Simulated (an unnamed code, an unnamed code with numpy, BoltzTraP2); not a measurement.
# Carriers in NaLiH2 (invented, started as alpha-NaFeO2), part 3 of 3

Wanted: the gap, valleys, effective masses and constant-relaxation-time transport of NaLiH2 (invented, started as alpha-NaFeO2).

unnamed code; DFT LDA, scalar-relativistic, plane waves, PAW.

So far, gap on the ground-state mesh (eV): step 2 (a first look on a coarse mesh) 3.71; step 3 (relaxation) 3.88; step 5 (tighter thresholds) 3.88. The relaxed cell has a = 3.060, c = 15.058 Å (conventional setting).

### Step 9. Effective masses

Central differences along 13 directions give the curvature at each extremum. Two step lengths are used, which the caption names.

The input, input.yaml:

```yaml
crystal:
  lattice:
    - [1.5301926332, 0.8834572869, 5.0194819607]
    - [-1.5301926332, 0.8834572869, 5.0194819607]
    - [0.0, -1.7669140992, 5.0194820442]
  atoms:
    - { symbol: Li, position: [1.0, 0.0, 0.0] }
    - { symbol: Na, position: [0.5, 0.5, 0.5] }
    - { symbol: H, position: [0.2608989625, 0.2608989625, 0.2608989625] }
    - { symbol: H, position: [0.7391010375, 0.7391010375, 0.7391010375] }
kpoints:
  mp_grid: { grid: [9, 9, 9] }
hamiltonian:
  xc: lda
scf:
  occupations: { method: gaussian, width: 0.01 }
  n_extra_bands: 10
output:
  eigenvalues: true
  eigenstates:
    kpoints:
      - [0.0, 0.0, 0.0]
      - [0.001948302, -0.001948302, 0.0]
      - [0.001124853, 0.001124853, -0.002249705]
      - [0.006391003, 0.006391003, 0.006391003]
      - [0.002173048, -0.000582266, -0.001590782]
      - [0.000582266, -0.002173048, 0.001590782]
      - [0.005896779, 0.003141464, 0.004519122]
      - [-0.003141464, -0.005896779, -0.004519122]
      [... 204 more points cut here ...]
checkpoint:
  read: start.run
  write: ck
  compress: false
  write_wavefunctions: false
  write_every: 100000
```

Run with:

```sh
$ dft run input.yaml --threads 2 --pin off --max-ram 5120MiB --backend cpu --events-out ev --progress --plain --runs-dir out
```

Numbers of over 12 decimals in the logs are rounded to 6 here.

What it wrote:

```text
[...]
Crystal: 4 atoms, lattice volume = 40.714 Å³
Basis set: ecut = 420 eV, 803 PW (Γ), FFT grids on a1−a2, a2, −a2+a3
Bands: 17, of which v1, the nominal top of the filled ones, is band 7 counted from 1 (6 counted from 0)
Symmetry: 12 space group operations
[...]
k-points: 85 of 729
[...]
SCF iter   2: F=-1700.721524 eV  HF=-1700.721524 eV  |F-HF|=3.12e-11  |Δ(HF+E_count)|=   6.53e-9  Δρ=2.04e-7  dr2=4.31e-11  ethr=1.00e-12  ⟨swp⟩=3.3  Hψ=2916  notcnv=0
SCF 1 converged in 2 iterations: F = -1700.721524 eV  dr2 = 4.31e-11
[...]
SCF converged after 2 iterations
Free energy (F): -1700.721524 eV
[...]
Internal energy: -1700.721524 eV  (E = F + TS)
E sigma→0 (E₀):  -1700.721524 eV
Fermi energy:    3.053676 eV
[...]
--- Band table (eV; the first three rows and the last of 85) ---
  k-point 0: bands = [... 3 lower, -21.0681, -21.0681, -3.5752, -0.4111, 4.9960, 13.3540, 15.0210, 15.8144, ... 6 higher]
  k-point 1: bands = [... 3 lower, -21.0922, -21.0732, -3.3597, -0.2570, 5.2180, 11.6733, 13.8586, 14.6801, ... 6 higher]
  k-point 2: bands = [... 3 lower, -21.1171, -21.0863, -2.7340, 0.1606, 5.8651, 9.0209, 11.5557, 13.3351, ... 6 higher]
  k-point 84: bands = [... 3 lower, -21.0922, -21.0732, -2.3150, -2.1038, 8.5603, 10.8400, 12.2000, 13.2798, ... 6 higher]
```

Run time: 3 s. Hardware: 2 threads of Arm Neoverse V2, shared host; peak memory 0.31 GiB.

This step gave:

| Quantity | Value |
| --- | --- |
| gap | 3.873 eV |
| least direct gap at the extrema | 3.921 eV |

Principal masses from central differences at 0.008 and 0.03 1/Å; none where several bands meet, where no mass tensor could be fitted or where the gap at the point is too small for a parabola. Band extrema:

```tsv
band	point	k1	k2	k3	valleys in the zone	degeneracy	E - E_VBM (eV)	direct gap there (eV)	m1 (m_e)	m2 (m_e)	m3 (m_e)	DOS mass of one valley (m_e)	conductivity mass (m_e)	non-parabolicity (1/eV)
conduction	Γ	0	0	0	1	1	3.873	5.407	0.237	1.4	1.4	0.775	0.531	-
conduction	F	0	-0.5	-0.5	3	1	3.898	3.921	-	-	-	-	-	-
valence	(0.04,0.27,-0.23)	0.0449	0.2656	-0.2274	12	1	0	5.272	-	-	-	-	-	-
valence	(0.17,-0.32,-0.18)	0.168	-0.3216	-0.178	12	1	-0.0016	4.54	0.418	1.82	38	3.07	1.01	-
```

Cartesian directions of the cell. Directional masses, by row:

```tsv
band	point	branch from the edge	offset from the edge (eV)	m along 100 (m_e)	m along 010 (m_e)	m along 001 (m_e)	m along 110 (m_e)	m along 101 (m_e)	m along 011 (m_e)	m along 111 (m_e)
conduction	Γ	1	0	1.4	1.4	0.237	1.4	0.405	0.405	0.531
conduction	F	1	0	-	-	0.925	-	-	5.34	-
valence	(0.04,0.27,-0.23)	1	0	1.97	0.731	1.03	2.14	2.73	1.39	11.8
valence	(0.17,-0.32,-0.18)	1	0	0.634	2.59	0.988	0.661	0.491	0.771	0.448
```

The refined gap is 3.873 eV, 12 meV under the value on the ground-state mesh, which misses an extremum.

### Step 10. Boltzmann transport at constant relaxation time

The bands are interpolated by star functions and summed on a fine mesh. With rigid bands and one relaxation time τ, the Seebeck coefficient is free of τ and the conductivities scale with it.

This step: DFT LDA, scalar-relativistic, plane waves, PAW (unnamed code with numpy post-processing).

This step gave:

| Quantity | Value |
| --- | --- |
| hole density-of-states mass at 300 K | 12.1 m_e, all valleys |
| electron density-of-states mass at 300 K | 2.22 m_e, all valleys; rough where light |
| gap used | 3.873 eV |

Rigid bands, constant relaxation time; rows that the mesh does not resolve are left out; y agrees with x. Transport, by row, the first 40 of 48 rows:

```tsv
T (K)	doping (cm^-3, + holes)	mu - E_VBM (eV)	S x (uV/K)	S z (uV/K)	sigma/tau x (1/(Ω m s))	sigma/tau z (1/(Ω m s))	kappa_e/tau x (W/(m K s))	kappa_e/tau z (W/(m K s))	S² sigma/tau x (W/(m K² s))	S² sigma/tau z (W/(m K² s))	R_H, B along z (cm³/C)	Lorenz number (1e-8 V²/K²)	conductivity mass (m_e)	minority/majority carriers	mean S with tau ~ 1/DOS (uV/K)
300	-1.00e21	4.01	-80.2	-72.7	3.30e19	4.02e19	2.22e14	2.69e14	2.12e11	2.12e11	-0.0049	2.23	0.796	4.50e-68	-55.3
300	-3.00e20	3.927	-164.8	-146.5	8.84e18	1.23e19	5.16e13	7.15e13	2.40e11	2.64e11	-0.0179	1.94	0.846	3.70e-66	-131.5
300	-1.00e20	3.884	-256.3	-230.3	2.76e18	4.22e18	1.54e13	2.29e13	1.81e11	2.24e11	-0.0555	1.84	0.869	5.90e-65	-202.6
300	-3.00e19	3.848	-358.9	-328.7	8.05e17	1.29e18	4.44e12	6.88e12	1.04e11	1.40e11	-0.187	1.81	0.874	7.90e-64	-286.2
300	-1.00e19	3.818	-453.1	-421.4	2.66e17	4.35e17	1.47e12	2.30e12	5.47e10	7.72e10	-0.564	1.8	0.874	7.50e-63	-372.5
300	-3.00e18	3.787	-556.7	-524.4	7.97e16	1.31e17	4.39e11	6.91e11	2.47e10	3.60e10	-1.88	1.8	0.874	8.50e-62	-473
300	-1.00e18	3.758	-651.3	-618.8	2.65e16	4.37e16	1.46e11	2.31e11	1.13e10	1.67e10	-5.65	1.8	0.874	7.70e-61	-566.7
300	-1.00e17	3.699	-849.7	-817.2	2.65e15	4.37e15	1.46e10	2.31e10	1.92e9	2.92e9	-56.5	1.8	0.874	7.70e-59	-764.6
300	1.00e17	0.2394	977	976.5	2.76e15	2.68e15	1.12e10	1.09e10	2.63e9	2.56e9	16.2	1.35	1.03	7.70e-59	980.7
300	1.00e18	0.1799	778.6	778.1	2.76e16	2.68e16	1.12e11	1.09e11	1.67e10	1.63e10	1.62	1.35	1.03	7.70e-61	782.2
300	3.00e18	0.1515	683.9	683.4	8.27e16	8.06e16	3.35e11	3.26e11	3.87e10	3.76e10	0.54	1.35	1.03	8.50e-62	687.6
300	1.00e19	0.1203	580.1	579.6	2.76e17	2.68e17	1.12e12	1.09e12	9.28e10	9.02e10	0.162	1.35	1.03	7.60e-63	583.9
300	3.00e19	0.0916	485.4	484.9	8.27e17	8.05e17	3.36e12	3.27e12	1.95e11	1.89e11	0.054	1.35	1.03	8.40e-64	489.3
300	1.00e20	0.0598	381.6	381.1	2.76e18	2.68e18	1.13e13	1.10e13	4.01e11	3.90e11	0.0162	1.36	1.03	7.40e-65	385.7
300	3.00e20	0.0292	286.7	286.2	8.25e18	8.03e18	3.45e13	3.35e13	6.78e11	6.58e11	0.00535	1.39	1.03	7.50e-66	291.6
300	1.00e21	-0.0101	182.2	182	2.73e19	2.65e19	1.23e14	1.19e14	9.07e11	8.78e11	0.00158	1.5	1.04	4.90e-67	189.1
600	-1.00e21	3.995	-146.3	-133.3	3.38e19	3.98e19	4.43e14	5.00e14	7.24e11	7.07e11	-0.00474	2.15	0.787	6.10e-34	-104.6
600	-3.00e20	3.893	-239.2	-221.8	9.57e18	1.21e19	1.15e14	1.39e14	5.48e11	5.97e11	-0.0167	1.97	0.811	1.50e-32	-194
600	-1.00e20	3.825	-331.8	-312	3.11e18	4.08e18	3.65e13	4.50e13	3.43e11	3.97e11	-0.051	1.91	0.82	1.60e-31	-282.2
600	-3.00e19	3.759	-435	-414.1	9.25e17	1.23e18	1.07e13	1.34e13	1.75e11	2.11e11	-0.171	1.88	0.824	1.90e-30	-382.7
600	-1.00e19	3.701	-529.5	-508.2	3.08e17	4.10e17	3.55e12	4.44e12	8.62e10	1.06e11	-0.514	1.88	0.825	1.80e-29	-476.3
600	-3.00e18	3.639	-633.2	-611.8	9.22e16	1.23e17	1.06e12	1.33e12	3.70e10	4.60e10	-1.71	1.88	0.825	2.00e-28	-579.7
600	-1.00e18	3.582	-727.9	-706.4	3.07e16	4.10e16	3.54e11	4.44e11	1.63e10	2.05e10	-5.14	1.88	0.825	1.80e-27	-674.2
600	-1.00e17	3.463	-926.3	-904.8	3.07e15	4.10e15	3.54e10	4.44e10	2.63e9	3.36e9	-51.5	1.88	0.825	1.80e-25	-872.6
600	1.00e17	0.5169	1027	1026	2.63e15	2.55e15	2.02e10	1.93e10	2.78e9	2.69e9	15.6	1.27	1.08	1.80e-25	1034
600	1.00e18	0.3979	828.9	827.9	2.63e16	2.55e16	2.02e11	1.93e11	1.81e10	1.75e10	1.56	1.27	1.08	1.80e-27	835.4
600	3.00e18	0.341	734.2	733.2	7.90e16	7.65e16	6.06e11	5.78e11	4.26e10	4.11e10	0.52	1.27	1.08	2.00e-28	740.7
600	1.00e19	0.2787	630.4	629.4	2.63e17	2.55e17	2.02e12	1.93e12	1.05e11	1.01e11	0.156	1.27	1.08	1.80e-29	636.9
600	3.00e19	0.2217	535.7	534.7	7.90e17	7.65e17	6.07e12	5.78e12	2.27e11	2.19e11	0.0519	1.27	1.08	2.00e-30	542.2
600	1.00e20	0.1586	431.9	430.9	2.63e18	2.55e18	2.03e13	1.94e13	4.91e11	4.73e11	0.0156	1.28	1.08	1.80e-31	438.4
600	3.00e20	0.0995	337	335.9	7.87e18	7.63e18	6.16e13	5.87e13	8.94e11	8.61e11	0.00518	1.3	1.09	1.90e-32	343.5
600	1.00e21	0.029	232.4	231.3	2.60e19	2.52e19	2.13e14	2.03e14	1.41e12	1.35e12	0.00154	1.36	1.09	1.40e-33	238.9
900	-1.00e21	3.968	-194.5	-179.1	3.49e19	3.93e19	6.69e14	7.20e14	1.32e12	1.26e12	-0.00454	2.09	0.774	2.00e-22	-143.5
900	-3.00e20	3.842	-290.8	-272.9	1.01e19	1.19e19	1.87e14	2.07e14	8.55e11	8.89e11	-0.0157	2.01	0.789	3.40e-21	-237.3
900	-1.00e20	3.747	-383.7	-364.7	3.32e18	4.00e18	6.07e13	6.81e13	4.89e11	5.32e11	-0.0477	1.98	0.794	3.40e-20	-328.8
900	-3.00e19	3.651	-486.8	-467.4	9.93e17	1.20e18	1.80e13	2.03e13	2.35e11	2.62e11	-0.16	1.97	0.796	4.00e-19	-431.2
900	-1.00e19	3.565	-581.3	-561.8	3.30e17	4.00e17	5.99e12	6.76e12	1.12e11	1.26e11	-0.48	1.96	0.797	3.60e-18	-525.5
900	-3.00e18	3.471	-685	-665.5	9.91e16	1.20e17	1.80e12	2.03e12	4.65e10	5.32e10	-1.6	1.96	0.797	4.00e-17	-629.2
900	-1.00e18	3.386	-779.7	-760.1	3.30e16	4.01e16	5.99e11	6.76e11	2.01e10	2.31e10	-4.8	1.96	0.797	3.60e-16	-723.8
900	-1.00e17	3.207	-978.1	-958.5	3.30e15	4.01e15	5.98e10	6.76e10	3.16e9	3.68e9	-48	1.96	0.797	3.60e-14	-922.2
```

Mean of the diagonal. Seebeck coefficient against p-type doping:

```tsv
p-type doping (cm^-3)	300 K (μV/K)	600 K (μV/K)	900 K (μV/K)
1.0e17	977	1027	1054
1.0e18	778	828	856
3.0e18	684	734	761
1.0e19	580	630	657
3.0e19	485	535	562
1.0e20	381	432	459
3.0e20	286	337	364
1.0e21	182	232	259
```

The density of states by energy, zero at the valence-band maximum; read off at these points:

```tsv
energy (eV)	density of states (states/eV/cell)
-1.40	1.21
-1.20	1.05
-1.00	0.95
-0.80	0.905
-0.60	1.11
-0.46	2.08
-0.40	1.83
-0.20	1.58
-0.06	1.81
0.00	0.905
0.20	0
0.40	0
0.60	0
0.80	0
1.00	0
1.20	0
1.40	0
1.60	0
1.80	0
2.00	0
2.20	0
2.40	0
2.60	0
2.80	0
3.00	0
3.20	0
3.40	0
3.60	0
3.80	0
4.00	0.402
4.20	0.756
4.40	1.07
4.60	1.51
4.80	1.65
5.00	1.51
5.20	1.36
```

Settings: bands on 18×18×18 points, 3242 star functions (5 a point), sums on 120×120×120; no shift of the gap.

The thermal density-of-states mass of electrons, 2.2 mₑ, differs from 0.78 mₑ from the curvature and the valley count: further valleys within a few kT add their states.

### Step 11. The same bands in BoltzTraP2

BoltzTraP2 reads the same dense bands, as an independent check.

This step: DFT LDA, scalar-relativistic, plane waves, PAW; rigid bands, constant relaxation time (BoltzTraP2 26.3.1).

Run with:

```sh
$ btp2 -vv -n 2 interpolate -m 5 -e -0.14 -E 0.14 boltztrap.boltztrap
$ btp2 -vv -n 2 integrate interpolation.bt2 250:800:250
```

What it wrote:

```text
[... loader messages cut ...]
INFO    │ successfully loaded a VASP calculation
INFO    │ Fermi energy: 0.112420
INFO    │ Number of independent second-order linear response tensors: 2
INFO    │ Nvalence (before BANDANA) = 14.0
INFO    │ BANDANA output
INFO    │ 5 -0.131385 0.019298 True
INFO    │ 6 -0.087407 0.041238 True
INFO    │ 7 0.183599 0.318061 True
INFO    │ 8 0.191699 0.494410 True
INFO    │ Nvalence (after BANDANA chops off low and high lying bands) = 4.0
INFO    │ there are 580 irreducible k points in the input
INFO    │ 2900 irreducible k points have been requested
INFO    │ 12 unique rotations
INFO    │ 34800 total k points in the sphere
INFO    │ 3055 irreducible k points have been generated
INFO    │ the interpolation took 1.07 s
INFO    │ about to save the results to <dir>
INFO    │ saving the results took 0.0756 s
INFO    │ successfully loaded a BT2 calculation
INFO    │ Fermi energy: 0.112420
INFO    │ sucessfully loaded interpolation.bt2
INFO    │ rebuilding the bands took 0.551 s
INFO    │ computing the DOS took 0.311 s
INFO    │ smoothing the DOS took 0.000739 s
INFO    │ Temperatures: [250. 500. 750.]
INFO    │ Fermi level from DFT: 0.112420
INFO    │ Refined Fermi level: 0.112440
INFO    │ Intrinsic chemical potential for each T: [0.11243983 0.11243983 0.11243983]
INFO    │ Chemical potentials: [-0.10941716 -0.10902134 -0.10862552 ...  0.47243792  0.47283374
INFO    │   0.47322956]
INFO    │ computing the FD moments took 0.609 s
INFO    │ trace output file: interpolation.trace
INFO    │ conductivity/seebeck output file: interpolation.condtens
INFO    │ Hall coefficient output file: interpolation.halltens
INFO    │ JSON output file: interpolation.btj
```

Run time: 6.1 s. Hardware: 2 threads; peak memory 0.42 GiB.

Resolved: 1.6 or more steps of the interpolation mesh to the thermal or Fermi wavevector, and some 400 points in the thermal shell; interpolated between the rows of .condtens and .halltens to the stated doping; y agrees with x. Transport, by row:

```tsv
T (K)	doping (cm^-3, + holes)	mu - E_VBM (eV)	S x (uV/K)	S z (uV/K)	sigma/tau x (1/(Ω m s))	sigma/tau z (1/(Ω m s))	kappa_e/tau x (W/(m K s))	kappa_e/tau z (W/(m K s))	R_H xyz, B along z (cm³/C)	resolved by the mesh
250	-1.00e21	4.011	-66.7	-61.6	3.28e19	4.00e19	1.88e14	2.29e14	-0.00494	yes
250	-3.00e20	3.93	-146.5	-128.7	8.71e18	1.22e19	4.29e13	6.09e13	-0.018	no
250	-1.00e20	3.891	-237.3	-208.2	2.68e18	4.24e18	1.25e13	1.96e13	-0.0563	yes
250	-3.00e19	3.86	-339.1	-303.6	7.77e17	1.32e18	3.61e12	5.98e12	-0.19	yes
250	-1.00e19	3.835	-432.9	-394.8	2.56e17	4.47e17	1.19e12	2.03e12	-0.574	yes
250	-1.00e18	3.785	-630.7	-591.3	2.55e16	4.51e16	1.19e11	2.04e11	-5.75	yes
250	1.00e18	0.1459	763.5	763.9	2.78e16	2.69e16	9.56e10	9.23e10	1.64	yes
250	1.00e19	0.0962	565.1	565.5	2.78e17	2.69e17	9.62e11	9.29e11	0.164	yes
250	3.00e19	0.0723	470.5	470.9	8.33e17	8.07e17	2.89e12	2.79e12	0.0545	yes
250	1.00e20	0.0456	366.7	367	2.78e18	2.69e18	9.72e12	9.38e12	0.0163	yes
250	3.00e20	0.0196	271.9	272.2	8.31e18	8.06e18	2.97e13	2.88e13	0.00538	yes
250	1.00e21	-0.0148	168.1	168.1	2.75e19	2.67e19	1.06e14	1.03e14	0.00159	yes
500	-1.00e21	4.002	-126.4	-115.4	3.34e19	3.98e19	3.68e14	4.22e14	-0.00481	yes
500	-3.00e20	3.907	-217.1	-200.7	9.36e18	1.21e19	9.27e13	1.16e14	-0.017	yes
500	-1.00e20	3.847	-309.6	-289.3	3.02e18	4.08e18	2.88e13	3.75e13	-0.0522	yes
500	-3.00e19	3.791	-412.8	-390.7	8.96e17	1.23e18	8.43e12	1.11e13	-0.175	yes
500	-1.00e19	3.743	-507.3	-484.6	2.97e17	4.12e17	2.79e12	3.70e12	-0.527	yes
500	-1.00e18	3.643	-705.5	-682.6	2.97e16	4.13e16	2.76e11	3.68e11	-5.28	yes
500	1.00e18	0.3238	815.4	815	2.67e16	2.59e16	1.74e11	1.66e11	1.58	yes
500	1.00e19	0.2245	617.1	616.6	2.67e17	2.59e17	1.75e12	1.67e12	0.158	yes
500	3.00e19	0.1769	522.4	521.9	8.01e17	7.76e17	5.26e12	5.02e12	0.0527	yes
500	1.00e20	0.1242	418.5	418.1	2.67e18	2.58e18	1.76e13	1.68e13	0.0158	yes
500	3.00e20	0.0746	323.6	323.1	7.98e18	7.74e18	5.35e13	5.11e13	0.00526	yes
500	1.00e21	0.0144	219.2	218.6	2.64e19	2.56e19	1.86e14	1.78e14	0.00157	yes
750	-1.00e21	3.983	-172.3	-158	3.43e19	3.95e19	5.58e14	6.10e14	-0.00465	yes
750	-3.00e20	3.869	-266.7	-249.6	9.85e18	1.20e19	1.52e14	1.73e14	-0.0162	yes
750	-1.00e20	3.788	-359.3	-340.6	3.23e18	4.02e18	4.87e13	5.66e13	-0.0492	yes
750	-3.00e19	3.707	-462.4	-443	9.62e17	1.21e18	1.44e13	1.68e13	-0.165	yes
750	-1.00e19	3.635	-556.9	-537.3	3.20e17	4.03e17	4.78e12	5.60e12	-0.496	yes
750	-1.00e18	3.485	-755.1	-735.4	3.20e16	4.03e16	4.73e11	5.56e11	-4.96	yes
750	1.00e18	0.512	843.9	842.8	2.57e16	2.48e16	2.36e11	2.25e11	1.52	yes
750	1.00e19	0.3631	645.6	644.4	2.57e17	2.48e17	2.38e12	2.26e12	0.152	yes
750	3.00e19	0.2919	550.9	549.7	7.71e17	7.44e17	7.15e12	6.79e12	0.0505	yes
750	1.00e20	0.2132	447.1	445.9	2.57e18	2.48e18	2.39e13	2.27e13	0.0152	yes
750	3.00e20	0.1399	352.2	351	7.68e18	7.42e18	7.23e13	6.87e13	0.00504	yes
750	1.00e21	0.0536	247.7	246.4	2.54e19	2.45e19	2.48e14	2.35e14	0.0015	yes
```

### Step 12. Outcome

```json
{
 "gap": "3.873 eV, indirect",
 "valence-band maximum": "k = (0.04, 0.27, -0.23)",
 "conduction-band minimum": "Γ",
 "electron masses (mₑ)": "0.237, 1.4, 1.4",
 "hole valleys": "12",
 "hole masses along [100], from the top branch down (mₑ)": "1.97",
 "hole masses along [001], from the top branch down (mₑ)": "1.03",
 "Seebeck coefficient at 300 K, n-type 1e19 cm⁻³ (x, y, z)": "-453, -453, -421 µV/K",
 "Seebeck coefficient at 300 K, p-type 1e19 cm⁻³ (x, y, z)": "580, 580, 580 µV/K"
}
```

NaLiH2 (invented, started as alpha-NaFeO2) has an indirect gap of 3.87 eV at this level, from k = (0.04, 0.27, -0.23) to Γ, with conductivity masses of 0.53 mₑ (from the curvature) for electrons and 1.0 mₑ (thermal average) for holes. The thermal electron mass at 300 K is 0.87 mₑ, far from the curvature value, so the band is not a simple parabola over kT or further valleys take part. The conduction valley is strongly anisotropic: its heaviest mass is 5.9 times its lightest. A second conduction valley lies only 0.026 eV higher, about kT at 300 K or less and within the error of the functional, so it shares the electrons and the place of the minimum is not settled. At 1e20 cm⁻³ and 300 K the power factor over τ is larger for holes, by a factor of 2.0; equal relaxation times are assumed, which favours heavy bands. Between 1e17 and 1e18 cm⁻³ the Seebeck coefficient of holes falls by 198 µV/K, the (k/e) ln 10 = 198 µV/K a decade of a non-degenerate gas. At 300 K and 1e18 cm⁻³ the holes give a Lorenz number of 1.35e-8 V²/K², against 1.86e-8 for one parabolic band: bands that are flat along one direction or narrow against kT pull it down (1.49e-8 in two dimensions). Semilocal functionals usually give gaps that are too small, and light masses that are too light along with them. The structure was built on a prototype and is not known to exist; its stability against other structures was not tested.

[Launcher and loader lines and one remark on files are left out of these logs.]

[Logs are printed without paths, hosts, clocks, repeated set-up lines and the standing remarks that a program may print on its own settings, such as how far it seeks lower states.]

[Hosts, paths, dates, database ids (printed as entryN), source tags and the programs' standing remarks are cut or masked in the printed files.]
